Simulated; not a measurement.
Rows from a G0W0 calculation on TeMoS (2H monolayer) (G0W0 on PBE, plane waves, PAW; PAW set soft_1; 6×6×1 mesh, 342 empty bands, screening to 65 eV, PAW set soft_1 files), in eV. Spin-orbit coupling is left out.

| row | k | band | start | Σx | Σc at the solution | Vxc |
| --- | --- | --- | --- | --- | --- | --- |
| A | Γ | v1 | -5.165 | -17.982 | 0.916 | -17.068 |
| B | (0.167, 0.167, 0.000) | v1 | -5.608 | -18.813 | 1.239 | -17.587 |
| C | (0.167, 0.167, 0.000) | c1 | -3.967 | -13.519 | -3.383 | -17.517 |
| D | Γ | c1 | -2.554 | -13.810 | -3.910 | -18.386 |
| E | Γ | v2 | -6.084 | -19.942 | 1.026 | -19.068 |
| F | (0.167, 0.167, 0.000) | c2 | -3.205 | -14.338 | -3.978 | -18.987 |

Question: Give the quasiparticle energies and the shift of each level.

The quasiparticle equation reads E = start + Σx + Σc(E) − Vxc.

| row | E (eV) | shift (eV) |
| --- | --- | --- |
| A | -5.163 | +0.002 |
| B | -5.596 | +0.012 |
| C | -3.352 | +0.614 |
| D | -1.888 | +0.666 |
| E | -5.932 | +0.151 |
| F | -2.534 | +0.671 |

The gap over the computed points goes from 1.19 eV to 1.81 eV.

Limits: not at the basis limit; coarse mesh for a sheet; no spin-orbit coupling.

Measured cost: 2.5 min on 8 threads of Arm Neoverse N1, shared host (G0W0, PBE, TeMoS, 3 atoms, k-mesh 6×6×1, cutoff 420 eV, 342 empty bands, screening cutoff 65 eV, contour deformation).

[Runs of the session that timed out or met a known fault of the program may be left out.]

[Cells called generated may have been cut or substituted from an entry of the Crystallography Open Database or the Materials Project.]

[Hosts, paths, dates, database ids (printed as entryN), source tags and the programs' standing remarks are cut or masked in the printed files.]
